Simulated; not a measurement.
# Simulated STM of Rh(100)-(3x1) missing row, part 2 of 4

Wanted: filled- and empty-state images of Rh(100)-(3x1) missing row.

Plane-wave DFT, PBE-D3(BJ), built-in PAW (the session's first sound run).

So far, work function, upper face (eV): step 2 (relaxation) 4.80.

## 3. Images and spectra

This step: plane-wave DFT, PBE-D3(BJ), built-in PAW; Tersoff-Hamann images.

In the Tersoff-Hamann model the current follows the density of the states between the Fermi level and the bias, at the tip's place. That density is a faint tail, so the mesh is dense, empty bands are added and converged tightly, and narrow windows give the spectrum.

File input.yaml:

```yaml
crystal:
  lattice:
    - [8.0610173055, 0.0, 0.0]
    - [0.0, 2.6870057685, 0.0]
    - [0.0, 0.0, 22.7]
  atoms:
    - { symbol: Rh, position: [0.1666666667, 0.5, 0.3744493392] }
    - { symbol: Rh, position: [0.5000000017, 0.5, 0.3744493392] }
    - { symbol: Rh, position: [0.8333333317, 0.5, 0.3744493392] }
    - { symbol: Rh, position: [1.7e-09, 0.0, 0.4581497797] }
    - { symbol: Rh, position: [0.3333333317, 0.0, 0.4581497797] }
    - { symbol: Rh, position: [0.6666666667, 0.0, 0.4581497797] }
    - { symbol: Rh, position: [0.1666666667, 0.5, 0.5393973777] }
    - { symbol: Rh, position: [0.5062104815, 0.5, 0.5427100406] }
    - { symbol: Rh, position: [0.8271228518, 0.5, 0.5427100406] }
    - { symbol: Rh, position: [0.0032602114, 0.0, 0.6202129803] }
    - { symbol: Rh, position: [0.3300731219, 0.0, 0.6202129803] }
kpoints:
  mp_grid: { grid: [8, 22, 1] }
hamiltonian:
  xc: pbe
  dispersion: d3bj
scf:
  occupations: { method: fermi_dirac, width: 0.05 }
  convergence: { dr2_threshold: 1.0e-09 }
  n_extra_bands: 23
efield:
  axis: 3
  dipole_correction: true
  ramp_position: 0.97
  ramp_width: 0.06
output:
  band_densities:
    - { e_range: [-0.1, 0] }
    - { e_range: [-0.5, 0] }
    - { e_range: [-1.0, 0] }
    - { e_range: [0, 0.1] }
    - { e_range: [0, 0.5] }
    - { e_range: [0, 1.0] }
    - { e_range: [-2.0, -1.8] }
    - { e_range: [-1.8, -1.6] }
    - { e_range: [-1.6, -1.4] }
    - { e_range: [-1.4, -1.2] }
    - { e_range: [-1.2, -1.0] }
    - { e_range: [-1.0, -0.8] }
    - { e_range: [-0.8, -0.6] }
    - { e_range: [-0.6, -0.4] }
    - { e_range: [-0.4, -0.2] }
    - { e_range: [-0.2, 0.0] }
    - { e_range: [0.0, 0.2] }
    - { e_range: [0.2, 0.4] }
    - { e_range: [0.4, 0.6] }
    - { e_range: [0.6, 0.8] }
    - { e_range: [0.8, 1.0] }
    - { e_range: [1.0, 1.2] }
    - { e_range: [1.2, 1.4] }
    - { e_range: [1.4, 1.6] }
    - { e_range: [1.6, 1.8] }
    - { e_range: [1.8, 2.0] }
  band_residual_tolerance: 0.0001
  dos: { projected: true, e_range: [-5, 4] }
  write_potential: true
  write_density: true
  volumetric_format: npy
```

Run with:

```
> dft run input.yaml --threads 4 --pin off --max-ram 6144MiB --backend cpu --events-out ev --progress --plain --runs-dir out
```

Numbers of over 12 decimals in the logs are rounded to 6 here.

What it wrote:

```text
[...]
Crystal: 11 atoms, lattice volume = 491.682 Å³
Basis set: ecut = 420 eV, 9673 PW (Γ)
Bands: 117, of which v1, the nominal top of the filled ones, is band 94 counted from 1 (93 counted from 0)
Symmetry: 4 space group operations
[...]
k-points: 60 of 176
[...]
SCF iter   1: F=—  HF=-70429.589876 eV  |F-HF|=—  |Δ(HF+E_count)|=         —  Δρ=8.78e-3  dr2=1.93e0  ethr=1.77e-3  p=0.033 e·Å  D=1.20e-2 V/Å  ΔV_dip=-0.27 eV  dr2_dipole=4.14e-1  V_vac-E_F(+/−)=4.56/4.83 eV  ⟨swp⟩=8.5  Hψ=32322  notcnv=0  defer=283
[...]
SCF iter  12: F=-70429.552759 eV  HF=-70429.552759 eV  |F-HF|=1.67e-9  |Δ(HF+E_count)|=   1.36e-8  Δρ=1.57e-7  dr2=2.52e-10  ethr=1.00e-12  p=0.031 e·Å  D=1.14e-2 V/Å  ΔV_dip=-0.26 eV  dr2_dipole=1.88e-11  V_vac-E_F(+/−)=4.80/5.06 eV  ⟨swp⟩=20.3  Hψ=27249  notcnv=0
SCF 1 converged in 12 iterations: F = -70429.552759 eV  dr2 = 2.52e-10
[...]
NSCF: frozen V_eff on 15 k-points
efield: sawtooth ramp at fractional position 0.9700 (kept from the solve that this one continues, or follows in the run), width 0.0600; the density the first Hamiltonian is built on has a dipole p = 0.031 e·Å; the dipole correction subtracts the counter field D = 1.14e-2 V/Å, which shifts the + side's vacuum level by -0.26 eV against the − side's; the planar-averaged density in the ramp window peaks in size at 4.1e-6 e/Å³
[...]
SCF converged after 12 iterations
Free energy (F): -70429.552759 eV
[...]
Internal energy: -70429.372965 eV  (E = F + TS)
E sigma→0 (E₀):  -70429.462862 eV
Entropy (-TS):   -0.179794 eV (-16.345 meV/atom)
Fermi energy:    3.471607 eV
Dipole field:    D = 0.011420 V/Å  (p = 0.031030 e·Å, saw-weighted, corrected)
Work function:   Φ+ = 4.8013 eV   Φ− = 5.0606 eV
[...]
--- Band table (eV; the first three rows and the last of 60) ---
  k-point 0: bands = [... 90 lower, 3.1043, 3.2094, 3.2385, 3.2645, 3.4159, 3.5496, 3.5927, 3.6984, ... 19 higher]
  k-point 1: bands = [... 90 lower, 3.0459, 3.2206, 3.2668, 3.3580, 3.4317, 3.5077, 3.6502, 3.6891, ... 19 higher]
  k-point 2: bands = [... 90 lower, 3.0703, 3.1374, 3.2883, 3.3006, 3.3394, 3.5353, 3.6137, 3.6276, ... 19 higher]
  k-point 59: bands = [... 90 lower, 3.7165, 3.7861, 3.9688, 3.9734, 4.1511, 4.3530, 4.4769, 4.6059, ... 19 higher]
--- Band densities, each state counted as filled ---
  window                                       electrons  max residual (eV)  cut levels
  e_range: [-0.1, 0]                            2.363636             3.7e-6           0
  e_range: [-0.5, 0]                           10.284091             3.7e-6           0
  e_range: [-1, 0]                             20.500000             3.7e-6           0
  e_range: [0, 0.1]                             2.193182             1.7e-5           0
  e_range: [0, 0.5]                             9.272727             3.7e-5           0
  e_range: [0, 1]                              16.909091             4.7e-5           0
  e_range: [-2, -1.8]                           3.806818             2.6e-6           0
  e_range: [-1.8, -1.6]                         3.102273             2.4e-6           0
  e_range: [-1.6, -1.4]                         3.477273             2.7e-6           0
  e_range: [-1.4, -1.2]                         3.772727             2.5e-6           0
  e_range: [-1.2, -1]                           3.670455             2.6e-6           0
  e_range: [-1, -0.8]                           3.636364             2.5e-6           0
  e_range: [-0.8, -0.6]                         4.443182             2.5e-6           0
  e_range: [-0.6, -0.4]                         3.886364             2.6e-6           0
  e_range: [-0.4, -0.2]                         3.943182             2.7e-6           0
  e_range: [-0.2, 0]                            4.590909             3.7e-6           0
  e_range: [0, 0.2]                             4.159091             2.7e-5           0
  e_range: [0.2, 0.4]                           3.375000             3.7e-5           0
  e_range: [0.4, 0.6]                           3.784091             4.4e-5           0
  e_range: [0.6, 0.8]                           3.909091             4.7e-5           0
  e_range: [0.8, 1]                             1.681818             4.3e-5           0
  e_range: [1, 1.2]                             0.784091             4.0e-5           0
  e_range: [1.2, 1.4]                           0.659091             3.7e-5           0
  e_range: [1.4, 1.6]                           0.806818             3.4e-5           0
  e_range: [1.6, 1.8]                           0.511364             2.2e-5           0
  e_range: [1.8, 2]                             0.727273             3.1e-5           0
```

It took 2.6 min on 4 threads of Intel Xeon Platinum 8259CL at 2.50GHz (Skylake/Cascade Lake), shared host; peak memory 3.8 GiB.

Reading the cycles: dr2 is the Hartree energy of the density residual (eV), the measure of convergence; HF is the Harris–Foulkes estimate of the energy, which meets the free energy F at convergence.

This step gave:

- energy at zero smearing: -70429.4629 eV
- work function, upper face: 4.801 eV
- work function, lower face: 5.061 eV
- dipole along the normal: 0.03103 e·Å
- decay constant at -0.1 V: 1.236 Å⁻¹
- decay constant at -0.5 V: 1.231 Å⁻¹
- decay constant at -1 V: 1.233 Å⁻¹
- decay constant at +0.1 V: 1.184 Å⁻¹
- decay constant at +0.5 V: 1.133 Å⁻¹
- decay constant at +1 V: 1.107 Å⁻¹
- step between the vacuum levels: -0.2592 eV

Tip height over the top atom over a1 and a2. Constant current at the density 4.229e-07 e/Å^3, sample bias +0.1 V.

Ten even steps from '0' (4.65 Å) to '9' (5.11 Å):
```
999999999998865310001356889
999999999998865310001356889
999999999998865310001356889
999999999998765310001356789
999999999998765310001356789
999999999998765310001356789
999999999998765310001356789
999999999998765310001356789
999999999998765310001356789
999999999998765310001356789
999999999998765310001356789
999999999998765310001356789
999999999998765310001356789
999999999998765310001356789
999999999998865310001356889
999999999998865310001356889
999999999998865310001356889
999999999998865310001356889
```
Columns: a1 from 0 to 0.963; rows upwards: a2 from 0 to 0.944.

Tip height over the top atom over a1 and a2. Constant current at the density 2.015e-04 e/Å^3, sample bias +0.5 V.

Ten even steps from '_' (2.08 Å) to '@' (3.21 Å):
```
@@@@@@@@@@@@@@@@@@@@@@@@%%##**==--..__..--==**##%%@@@@
@@@@@@@@@@@@@@@@@@@@@@@@%%##**==--..__..--==**##%%@@@@
@@@@@@@@@@@@@@@@@@@@@@@@%%##**==--..__..--==**##%%@@@@
@@@@@@@@@@@@@@@@@@@@@@@@%%##**==::..__..::==**##%%@@@@
@@@@@@@@@@@@@@@@@@@@@@%%%%##**==::..__..::==**##%%%%@@
@@@@@@@@@@@@@@@@@@@@@@%%%%##++==::..__..::==++##%%%%@@
@@@@@@@@@@@@@@@@@@@@@@%%%%##++==::______::==++##%%%%@@
@@@@@@@@%%%%@@@@@@@@@@%%####++==::______::==++####%%@@
@@@@@@@@%%%%@@@@@@@@@@%%####++==::______::==++####%%@@
@@@@@@@@%%%%@@@@@@@@@@%%####++==::______::==++####%%@@
@@@@@@@@@@@@@@@@@@@@@@%%%%##++==::______::==++##%%%%@@
@@@@@@@@@@@@@@@@@@@@@@%%%%##++==::..__..::==++##%%%%@@
@@@@@@@@@@@@@@@@@@@@@@%%%%##**==::..__..::==**##%%%%@@
@@@@@@@@@@@@@@@@@@@@@@@@%%##**==::..__..::==**##%%@@@@
@@@@@@@@@@@@@@@@@@@@@@@@%%##**==--..__..--==**##%%@@@@
@@@@@@@@@@@@@@@@@@@@@@@@%%##**==--..__..--==**##%%@@@@
@@@@@@@@@@@@@@@@@@@@@@@@%%##**==--..__..--==**##%%@@@@
@@@@@@@@@@@@@@@@@@@@@@@@%%##**==--..__..--==**##%%@@@@
```
Columns: a1 from 0 to 0.963; rows upwards: a2 from 0 to 0.944.

Tip height over the top atom over a1 and a2. Constant current at the density 1.474e-06 e/Å^3, sample bias -0.5 V.

Values in Å, 12 rows by 16 columns, each cell a mean:
```
5.12 5.14 5.14 5.14 5.14 5.12 5.07 4.98 4.87 4.72 4.61 4.62 4.73 4.88 4.99 5.07
5.12 5.14 5.14 5.14 5.13 5.11 5.07 4.98 4.87 4.72 4.61 4.62 4.73 4.88 4.99 5.07
5.12 5.13 5.14 5.14 5.13 5.11 5.07 4.98 4.87 4.72 4.61 4.62 4.73 4.88 4.99 5.07
5.12 5.13 5.14 5.14 5.13 5.11 5.07 4.98 4.86 4.72 4.61 4.62 4.73 4.88 4.99 5.07
5.11 5.13 5.13 5.13 5.13 5.11 5.06 4.98 4.86 4.72 4.61 4.62 4.73 4.88 4.99 5.07
5.11 5.13 5.13 5.13 5.13 5.11 5.06 4.98 4.86 4.72 4.61 4.61 4.73 4.88 4.99 5.07
5.11 5.13 5.13 5.13 5.13 5.11 5.06 4.98 4.86 4.72 4.61 4.62 4.73 4.88 4.99 5.07
5.12 5.13 5.14 5.14 5.13 5.11 5.07 4.98 4.86 4.72 4.61 4.62 4.73 4.88 4.99 5.07
5.12 5.13 5.14 5.14 5.13 5.11 5.07 4.98 4.87 4.72 4.61 4.62 4.73 4.88 4.99 5.07
5.12 5.13 5.14 5.14 5.13 5.11 5.07 4.98 4.87 4.72 4.61 4.62 4.73 4.88 4.99 5.07
5.12 5.14 5.14 5.14 5.14 5.12 5.07 4.98 4.87 4.72 4.61 4.62 4.73 4.88 4.99 5.07
5.12 5.14 5.14 5.14 5.14 5.12 5.07 4.98 4.87 4.72 4.61 4.62 4.73 4.88 4.99 5.07
```
Columns: a1 from 0 to 0.963; rows upwards: a2 from 0 to 0.944.

Tip height over the top atom over a1 and a2. Constant current at the density 2.835e-06 e/Å^3, sample bias -1 V.

Ten even steps from '_' (4.52 Å) to '@' (5.18 Å):
```
@@@@@@@@@@@@@@@@@@@@%%##**++==::..______..::==++**##%%
@@@@@@@@@@@@@@@@@@@@%%##**++==::..______..::==++**##%%
@@@@@@@@@@@@@@@@@@@@%%##**++==::..______..::==++**##%%
@@@@@@@@@@@@@@@@@@@@%%##**++==::..______..::==++**##%%
@@@@@@@@@@@@@@@@@@@@%%##**++==::..______..::==++**##%%
@@@@@@@@@@@@@@@@@@@@%%##**++==::..______..::==++**##%%
@@@@@@@@@@@@@@@@@@@@%%##**++==::..______..::==++**##%%
@@@@@@@@@@@@@@@@@@@@%%##**++==::..______..::==++**##%%
@@@@@@@@@@@@@@@@@@@@%%##**++==::..______..::==++**##%%
@@@@@@@@@@@@@@@@@@@@%%##**++==::..______..::==++**##%%
@@@@@@@@@@@@@@@@@@@@%%##**++==::..______..::==++**##%%
@@@@@@@@@@@@@@@@@@@@%%##**++==::..______..::==++**##%%
@@@@@@@@@@@@@@@@@@@@%%##**++==::..______..::==++**##%%
@@@@@@@@@@@@@@@@@@@@%%##**++==::..______..::==++**##%%
@@@@@@@@@@@@@@@@@@@@%%##**++==::..______..::==++**##%%
@@@@@@@@@@@@@@@@@@@@%%##**++==::..______..::==++**##%%
@@@@@@@@@@@@@@@@@@@@%%##**++==::..______..::==++**##%%
@@@@@@@@@@@@@@@@@@@@%%##**++==::..______..::==++**##%%
```
Columns: a1 from 0 to 0.963; rows upwards: a2 from 0 to 0.944.

Density over a1 and a2. Constant height 5 Å over the top atom, sample bias -0.5 V.

Ten even steps from '0' (0.59 × 1e-6 e/Å³) to '9' (2.11 × 1e-6 e/Å³):
```
999999999987542100000124578
999999999987542100000124578
899999999887542100000124578
899999999887542100000124578
899999999887542100000124578
899999999887542100000124578
899999999886542100000124568
899999999886542100000124568
899999999886542100000124568
899999999886542100000124568
899999999886542100000124568
899999999887542100000124578
899999999887542100000124578
899999999887542100000124578
899999999887542100000124578
999999999987542100000124578
999999999987542100000124578
999999999987542100000124578
```
Columns: a1 from 0 to 0.963; rows upwards: a2 from 0 to 0.944.

The local density of states 4 A over the top atom by energy, zero at the Fermi level; values in e/(Å³ eV):

```
energy (eV)  mean over the cell  over Rh (atom 10)
      -1.90              4.0e-6             5.8e-6
      -1.70              3.7e-6             4.5e-6
      -1.50              5.2e-6             6.7e-6
      -1.30              8.4e-6             1.1e-5
      -1.10              9.0e-6             1.3e-5
      -0.90              2.0e-5             2.9e-5
      -0.70              4.5e-5             6.5e-5
      -0.50              3.2e-5             4.6e-5
      -0.30              3.8e-5             5.5e-5
      -0.10              3.6e-5             5.3e-5
      -0.05              3.2e-5             4.6e-5
       0.05              4.6e-5             6.6e-5
       0.10              3.8e-5             5.5e-5
       0.30              4.2e-5             5.8e-5
       0.50              4.9e-5             6.8e-5
       0.70              5.4e-5             7.0e-5
       0.90              3.6e-5             4.8e-5
       1.10              5.8e-5             7.9e-5
       1.30              5.7e-5             7.7e-5
       1.50              1.2e-4             1.6e-4
       1.70              4.9e-5             6.3e-5
       1.90              2.2e-4             2.7e-4
```

States from 0 to 0.1 eV. Table of planar mean of the window's density by height over the top atom:

```
height over the top atom (Å)  planar mean of the window's density (e/Å³)
                        1.50                                     0.00161
                        1.75                                      9.1e-4
                        2.00                                      5.0e-4
                        2.25                                      2.8e-4
                        2.50                                      1.6e-4
                        2.75                                      8.7e-5
                        3.00                                      4.8e-5
                        3.25                                      2.7e-5
                        3.50                                      1.5e-5
                        3.75                                      8.3e-6
                        4.00                                      4.6e-6
                        4.25                                      2.5e-6
                        4.50                                      1.4e-6
                        4.75                                      7.7e-7
                        5.00                                      4.2e-7
                        5.25                                      2.3e-7
                        5.50                                      1.3e-7
                        5.75                                      7.1e-8
                        6.00                                      3.9e-8
                        6.25                                      2.1e-8
                        6.50                                      1.2e-8
                        6.75                                      6.5e-9
                        7.00                                      3.6e-9
```

Projected DOS per atom over height of the atomic layer and energy from the Fermi level. Layers: Rh3 Rh3 Rh3 Rh2 from below.

Ten even steps from '0' (0.15 states/eV) to '9' (2.44 states/eV), each cell a mean:
```
0000
0000
0000
0000
0000
0000
1000
3334
6775
8669
9559
9569
8467
8447
8447
8669
6676
5474
5555
5545
4654
3861
```
Columns: height of the atomic layer (Å) from 8.5 to 14.1; rows upwards: energy from the Fermi level (eV) from -4.97 to 3.92.

Band density in the ca plane at fractional y = 0.500, with atoms of Rh within 0.2 Å of it.

Ten steps, logarithmic in the rise over the least value, from '0' (0.00 Å⁻³) to '9' (0.17 Å⁻³), each cell a mean:
```
00000000001123233211221112221122221100000000
00000000001245566421111245542222221000000000
00000000001357888631001577764322211000000000
00000000001358999841002589986321110000000000
00000000001246888741001467775321100000000000
00000000001234655421111246543210000000000000
00000000000122222111221012222110000000000000
00000000000122221111221012111110000000000000
00000000001134554311111245543210000000000000
00000000001246777631011467775321000000000000
00000000001357999841002589986321110000000000
00000000001357898731001577775322111000000000
00000000001245667421111245642222211000000000
00000000001123333211221112321122221100000000
00000000000122211011221001111122221100000000
00000000000123443211111123321122221100000000
00000000001245666521111356653112211000000000
00000000001257889731002578774211111000000000
00000000001257899741002578874211111000000000
00000000001246777520111366653212211000000000
00000000000123444211111134432122221100000000
00000000000122211011221001111122221100000000
```
Columns run along c (16.0 Å, from fractional 0.14 to 0.84 of the cell), rows up along a (8.1 Å). Atoms in or near the plane, at fractional coordinates: Rh at (0.37, 0.17), Rh at (0.37, 0.50), Rh at (0.37, 0.83), Rh at (0.54, 0.17), Rh at (0.54, 0.51), Rh at (0.54, 0.83).

Band density in the ca plane at fractional y = 0.500, with atoms of Rh within 0.2 Å of it.

Ten steps, logarithmic in the rise over the least value, from '0' (0.00 Å⁻³) to '9' (0.70 Å⁻³), each cell a mean:
```
00000000001233433211111112221122322100000000
00000000001245666421111245542122221100000000
00000000001357888741001477764222211000000000
00000000001358999841002588885321110000000000
00000000001246888741012467775311000000000000
00000000001235665421111245554210000000000000
00000000000123332111211112232110000000000000
00000000000122322111211112222110000000000000
00000000001234555421111245543210000000000000
00000000001246788631011467775311000000000000
00000000001357999841002588885321110000000000
00000000001357899741001478764222211000000000
00000000001246776521111245542122221100000000
00000000001234443211111112221122322100000000
00000000001123322111211111111122322100000000
00000000001234444211111134421122221100000000
00000000001246777521111356653112221100000000
00000000001257899741001578764211111000000000
00000000001257899741002578774211111000000000
00000000001246777521111367653112221100000000
00000000001234554211111234432122221100000000
00000000001123322111211111211122322100000000
```
Columns run along c (16.0 Å, from fractional 0.14 to 0.84 of the cell), rows up along a (8.1 Å). Atoms in or near the plane, at fractional coordinates: Rh at (0.37, 0.17), Rh at (0.37, 0.50), Rh at (0.37, 0.83), Rh at (0.54, 0.17), Rh at (0.54, 0.51), Rh at (0.54, 0.83).

Band density in the ca plane at fractional y = 0.500, with atoms of Rh within 0.2 Å of it.

Ten steps, logarithmic in the rise over the least value, from '0' (0.0 Å⁻³) to '9' (1.4 Å⁻³), each cell a mean:
```
00000000001233443211211112221122322100000000
00000000001245666421111245542122221100000000
00000000001357888741002577764222211000000000
00000000001358999851002589986321110000000000
00000000001357888741012467775311000000000000
00000000001235665421111245554210000000000000
00000000001123332111211123332210000000000000
00000000000123332111211112332110000000000000
00000000001234565321111245554210000000000000
00000000001246788631012467775311000000000000
00000000001358999841002589986321110000000000
00000000001357899741002578774222111000000000
00000000001245676521111355652122221100000000
00000000001234443211211112321122322100000000
00000000000123332111221112211123322100000000
00000000001234444211211235531122322100000000
00000000001246777521112457753222221100000000
00000000001357899741013688875211211100000000
00000000001357999741003688885211211100000000
00000000001246777531112468753222221100000000
00000000001234554211111245531122222100000000
00000000000123332111221112211123322100000000
```
Columns run along c (16.0 Å, from fractional 0.14 to 0.84 of the cell), rows up along a (8.1 Å). Atoms in or near the plane, at fractional coordinates: Rh at (0.37, 0.17), Rh at (0.37, 0.50), Rh at (0.37, 0.83), Rh at (0.54, 0.17), Rh at (0.54, 0.51), Rh at (0.54, 0.83).

By hand: a state at energy E under a flat barrier decays with κ = 0.512 √(barrier in eV) Å⁻¹. For the window at +0.1 V the mean barrier is 4.80 − (+0.05) = 4.75 eV, so κ = 1.12 Å⁻¹ for states at the zone centre; the fit gives 1.18 Å⁻¹. It is larger, as for states with momentum along the surface, which decay faster.

Over the biases and setpoints the corrugation runs from 0.46 to 1.3 Å.

(Part 2 of 4 ends here.)

[Logs are printed without paths, hosts, clocks, repeated set-up lines and the standing remarks that a program may print on its own settings, such as how far it seeks lower states.]

[Hosts, paths, dates, database ids (printed as entryN), source tags and the programs' standing remarks are cut or masked in the printed files.]
